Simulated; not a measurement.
# Barriers and T(E) in SiC/NbC, part 5 of 5

Aim: where the metal's Fermi level sits in the semiconductor's gap in SiC/NbC, and what the stack passes. The semiconductor is SiC zinc blende(111), undoped, with its far face capped by hydrogen, and the metal is NbC rock salt(111), with SiC wurtzite(0001) between them (whole bilayers). After relaxation the nearest pair at the metal is C–Si at 1.86 Å, along the normal. The common net has a side of 3.097 Å, which strains the semiconductor by +0.0 %, the layer between by +0.2 % and the metal by -2.7 %, against typed lattice constants near PBE's. The first steps treat the bulk crystals alone.

PBE DFT, plane waves, PAW files (the session's first sound run).

So far. Step 6 (T(E) from the semiconductor into the metal, atomic …): The semiconductor's channels close between -1.10 and +0.35 eV. In the worse lead the potential repeats within 54 meV, which the program flags as too much for a lead, so the metal lead, which has this step, is on the short side. At one or more of this run's solves the program warned of density in the dipole ramp over its bound, where dipole, forces and levels can be off.

### 8. A check of the settings: output.transmission.temperature = 150.0

This step: PBE DFT, plane waves, PAW files; ballistic transmission by layer matching between semi-infinite leads; changed: output.transmission.temperature = 150.0.

It is meant to test how the leads' temperature enters. Where the input is shown as a difference, that is against the step before, not the twin.

File input.yaml:

```yaml
crystal:
  lattice:
    - [3.097, 0.0, 0.0]
    - [-1.5485, 2.6820806755, 0.0]
    - [0.0, 0.0, 58.6284151749]
  atoms:
    - { symbol: C, position: [0.66666667, 0.33333333, 0.1381582629] }
    - { symbol: Si, position: [0.0, 0.0, 0.1489398837] }
    - { symbol: C, position: [0.0, 0.0, 0.1812887556] }
    - { symbol: Si, position: [0.33333333, 0.66666667, 0.1920703763] }
    - { symbol: C, position: [0.33333333, 0.66666667, 0.2244192483] }
    - { symbol: Si, position: [0.66666667, 0.33333333, 0.235200869] }
    - { symbol: C, position: [0.66666667, 0.33333333, 0.267549741] }
    - { symbol: Si, position: [0.0, 0.0, 0.2783313617] }
    - { symbol: C, position: [0.0, 0.0, 0.3106802336] }
    - { symbol: Si, position: [0.33333333, 0.66666667, 0.3214618543] }
    - { symbol: C, position: [0.33333333, 0.66666667, 0.3538107263] }
    - { symbol: Si, position: [0.66666667, 0.33333333, 0.364592347] }
    - { symbol: C, position: [0.66666667, 0.33333333, 0.3969476618] }
    - { symbol: Si, position: [0.0, 0.0, 0.4077396344] }
    - { symbol: C, position: [0.0, 0.0, 0.440101307] }
    - { symbol: Si, position: [0.33333333, 0.66666667, 0.4509791794] }
    - { symbol: C, position: [0.33333333, 0.66666667, 0.4834308602] }
    - { symbol: Si, position: [0.0, 0.0, 0.4942993826] }
    - { symbol: C, position: [0.0, 0.0, 0.5267485232] }
    - { symbol: Si, position: [0.33333333, 0.66666667, 0.5376640205] }
    - { symbol: C, position: [0.33333333, 0.66666667, 0.5701582913] }
    - { symbol: Si, position: [0.0, 0.0, 0.581124178] }
    - { symbol: C, position: [0.0, 0.0, 0.6129262595] }
    - { symbol: Nb, position: [0.33333333, 0.66666667, 0.6339717099] }
    - { symbol: C, position: [0.66666667, 0.33333333, 0.6559868481] }
    - { symbol: Nb, position: [0.0, 0.0, 0.6784485603] }
    - { symbol: C, position: [0.33333333, 0.66666667, 0.7009102725] }
    - { symbol: Nb, position: [0.66666667, 0.33333333, 0.7233719848] }
    - { symbol: C, position: [0.0, 0.0, 0.745833697] }
    - { symbol: Nb, position: [0.33333333, 0.66666667, 0.7682954092] }
    - { symbol: C, position: [0.66666667, 0.33333333, 0.7907571214] }
    - { symbol: Nb, position: [0.0, 0.0, 0.8132188336] }
    - { symbol: C, position: [0.33333333, 0.66666667, 0.8356805459] }
    - { symbol: Nb, position: [0.66666667, 0.33333333, 0.8581422581] }
    - { symbol: C, position: [0.0, 0.0, 0.8806039703] }
    - { symbol: H, position: [0.66666667, 0.33333333, 0.1193960297] }
kpoints:
  mp_grid: { grid: [12, 12, 1] }
scf:
  occupations: { method: fermi_dirac, width: 0.1 }
  max_iter: 150
hamiltonian:
  xc: pbe
efield:
  axis: 3
  dipole_correction: true
output:
  transmission:
    kmesh: [18, 18]
    e_range: [-2.5, 2.5]
    de: 0.05
    leads: [[5, 7], [28, 30]]
    temperature: 150.0
  dos: { projected: true, e_range: [-6, 5], de: 0.05 }
  write_potential: true
  write_density: true
  volumetric_format: npy
```

Started as:

```console
> dft run input.yaml --threads 4 --pin off --max-ram 16384MiB --backend cpu --events-out ev --progress --plain --runs-dir out
```

Numbers of over 12 decimals in the logs are rounded to 6 here.

The log of the run:

```text
[...]
Crystal: 36 atoms, lattice volume = 486.991 Å³
Basis set: ecut = 420 eV, 9483 PW (Γ)
Bands: 134, of which v1, the nominal top of the filled ones, is band 98 counted from 1 (97 counted from 0)
Symmetry: 6 space group operations
[...]
k-points: 19 of 144 (time reversal used)
[...]
SCF iter   1: F=—  HF=-38846.690518 eV  |F-HF|=—  |Δ(HF+E_count)|=         —  Δρ=7.90e-3  dr2=7.58e0  ethr=1.77e-3  p=-0.182 e·Å  D=-6.77e-2 V/Å  ΔV_dip=3.97 eV  dr2_dipole=1.53e-2  V_vac-E_F(+/−)=6.30/2.30 eV  ⟨swp⟩=8.5  Hψ=13544  notcnv=0  defer=121
[...]
SCF iter  19: F=-38846.510671 eV  HF=-38846.510671 eV  |F-HF|=3.91e-8  |Δ(HF+E_count)|=   2.09e-8  Δρ=2.73e-6  dr2=5.70e-8  ethr=5.13e-11  p=-0.135 e·Å  D=-5.00e-2 V/Å  ΔV_dip=2.93 eV  dr2_dipole=5.36e-9  V_vac-E_F(+/−)=6.53/3.60 eV  ⟨swp⟩=20.1  Hψ=10385  notcnv=0
[...]
SCF 1 converged in 19 iterations: F = -38846.510671 eV  dr2 = 5.70e-8
[...]
transmission: 174 of 1739 steps passed
transmission: 348 of 1739 steps passed
[...]
transmission: 1739 of 1739 steps passed
[...]
SCF converged after 19 iterations
Free energy (F): -38846.510671 eV
[...]
Internal energy: -38846.311001 eV  (E = F + TS)
E sigma→0 (E₀):  -38846.410836 eV
Entropy (-TS):   -0.199670 eV (-5.546 meV/atom)
Fermi energy:    8.720087 eV
Dipole field:    D = -0.049954 V/Å  (p = -0.134440 e·Å, saw-weighted, corrected)
Work function:   Φ+ = 6.5255 eV   Φ− = 3.5969 eV
[...]
--- Band table (eV; the first three rows and the last of 19) ---
  k-point 0: bands = [... 94 lower, 8.4624, 8.4624, 8.4881, 8.4881, 8.8289, 9.1497, 9.1497, 9.2602, ... 32 higher]
  k-point 1: bands = [... 94 lower, 8.1589, 8.2636, 8.5384, 8.7170, 9.0541, 9.2675, 9.2921, 9.5363, ... 32 higher]
  k-point 2: bands = [... 94 lower, 7.9690, 8.0659, 8.1875, 8.5162, 8.7459, 9.1971, 9.3258, 9.6414, ... 32 higher]
  k-point 18: bands = [... 94 lower, 7.9390, 7.9437, 9.7977, 9.8197, 9.8279, 10.2300, 10.2991, 10.5016, ... 32 higher]
--- Transmission ---
  basis      : 73 plane waves across, 47 finite elements along
  points     : 37, standing for a mesh of 18 x 18
[...]
channels       : 0.000000e0 a spin
[...]
slowest decay  : 0.1713 /Å at (0.0000, 0.0000)
[...]
channels       : 1.092593e0 a spin
[...]
slowest decay  : 0.1244 /Å at (0.3333, 0.2778)
  junction   : crystal 0 to crystal 1, 19.48 to 42.54 Å
    transmission   : 0.000000e0 a spin
[...]
```

The job ended after 2.4 min (4 threads of Arm Neoverse V2, shared host; peak memory 2.4 GiB; 9.3 min of CPU time).

Numbers from this step:

```yaml
free_energy: -38846.5107 eV
fermi_energy: 8.720 eV
channels_of_the_upper_lead: 1.093
potential_step_in_the_lower_lead: 4.8 meV
potential_step_in_the_upper_lead: 54.6 meV
```

One spin. Table of transmission, zone mean by energy, zero at the Fermi level:

| energy (eV) | transmission, zone mean |
| --- | --- |
| -2.50 | 0.228 |
| -2.35 | 0.196 |
| -2.15 | 0.148 |
| -2.10 | 0.150 |
| -2.00 | 0.106 |
| -1.80 | 0.111 |
| -1.75 | 0.150 |
| -1.65 | 0.134 |
| -1.45 | 0.135 |
| -1.40 | 0.145 |
| -1.30 | 0.105 |
| -1.20 | 0.147 |
| -1.10 | 0.114 |
| -0.95 | 0.0527 |
| -0.80 | 0.0273 |
| -0.60 | 0 |
| -0.45 | 0 |
| -0.25 | 0 |
| -0.10 | 0 |
| 0.00 | 0 |
| 0.10 | 0 |
| 0.25 | 0 |
| 0.45 | 0 |
| 0.60 | 0 |
| 0.80 | 2.9e-5 |
| 0.95 | 1.5e-4 |
| 1.10 | 4.3e-4 |
| 1.30 | 9.1e-4 |
| 1.45 | 0.00138 |
| 1.65 | 0.00230 |
| 1.80 | 0.00138 |
| 2.00 | 9.6e-4 |
| 2.15 | 4.8e-4 |
| 2.35 | 7.1e-4 |
| 2.50 | 0.00256 |

One spin. The open channels, zone mean by energy, zero at the Fermi level:

| energy (eV) | lower lead | upper lead |
| --- | --- | --- |
| -2.400 | 1.65 | 0.593 |
| -2.200 | 1.56 | 0.444 |
| -2.000 | 1.41 | 0.352 |
| -1.800 | 1.30 | 0.315 |
| -1.600 | 0.972 | 0.367 |
| -1.400 | 0.75 | 0.488 |
| -1.200 | 0.528 | 0.636 |
| -1.000 | 0.380 | 0.75 |
| -0.800 | 0.157 | 0.917 |
| -0.600 | 0 | 0.892 |
| -0.400 | 0 | 1.08 |
| -0.200 | 0 | 1.15 |
| 0.000 | 0 | 1.09 |
| 0.200 | 0 | 1.31 |
| 0.400 | 0 | 1.38 |
| 0.600 | 0 | 1.38 |
| 0.800 | 0.00926 | 1.43 |
| 1.000 | 0.0648 | 1.73 |
| 1.200 | 0.0648 | 1.69 |
| 1.400 | 0.139 | 1.58 |
| 1.600 | 0.176 | 1.75 |
| 1.800 | 0.213 | 1.88 |
| 2.000 | 0.306 | 2.16 |
| 2.200 | 0.343 | 1.85 |
| 2.400 | 0.435 | 1.65 |

Projected DOS an atom over height of the atomic layer and energy from the Fermi level. Layers: H C Si C Si C Si C Si C Si C Si C Si C Si C Si C Si C Si C Nb C Nb C Nb C Nb C Nb C Nb C; projections on atoms miss part of the total, and the computed bands can run out at the top of the range; a column is the mean of 3 neighbouring layers, the last of those left over.

Ten even steps from '0' (0.00 states/eV) to '9' (1.61 states/eV), each cell a mean:
```
112111211111
112221112124
101011117246
000011116672
000000004353
000000005474
000000005343
000000003242
000000002232
000000002222
000000011124
000000043223
111212111013
132323231001
242324341112
232323332114
233323232222
132323225345
222222229994
222222115772
222222213331
111211112221
```
Columns: height of the atomic layer (Å) from 7.94 to 50.3 (not evenly spaced); rows upwards: energy from the Fermi level (eV) from -6 to 5.

The temperature enters the conductance and not T(E) itself. No conductance was computed here for it to change. At one or more of this run's solves the program warned of density in the dipole ramp over its bound, where dipole, forces and levels can be off.

### 9. Results

```
valence edge of the semiconductor lead against the Fermi level, 8 planes     : -0.65 eV
conduction edge of the semiconductor lead against the Fermi level, 8 planes  : +0.80 eV
valence edge of the semiconductor lead against the Fermi level, 16 planes    : -1.10 eV
conduction edge of the semiconductor lead against the Fermi level, 16 planes : +0.35 eV
valence edge of the semiconductor lead against the Fermi level, LDA          : -0.60 eV
conduction edge of the semiconductor lead against the Fermi level, LDA       : +0.80 eV
```

In words: The metal's Fermi level lies in the gap of the semiconductor, 0.80 eV under the first conduction channel and 0.65 eV over the last valence one, as read in the lead, away from the contact; bands can bend on the way there. The edges are read from the typed mesh and energy grid, to 0.05 eV at best. Adding 8 atomic planes to the layer under the metal moves the conduction edge by -0.45 eV. The added planes are copies of a relaxed pair, not bulk, so this is no clean test of a field. LDA moves the edges to -0.60 and +0.80 eV, 1.40 eV apart on the grid against 1.45 eV. The semiconductor is undoped and only a few nanometres thick, with its far face capped by hydrogen. A semilocal functional narrows gaps, and the two barriers add up to the gap, so their sum is too small. No spin-orbit coupling, phonons, disorder or image charges enter; the interfaces are ordered, one cell wide and lattice-matched by strain. Semilocal gaps are too small, which can bring a band edge of the barrier nearer to the Fermi level than it is.

[Logs are printed without paths, hosts, clocks, repeated set-up lines and the standing remarks that a program may print on its own settings, such as how far it seeks lower states.]

[Hosts, paths, dates, database ids (printed as entryN), source tags and the programs' standing remarks are cut or masked in the printed files.]
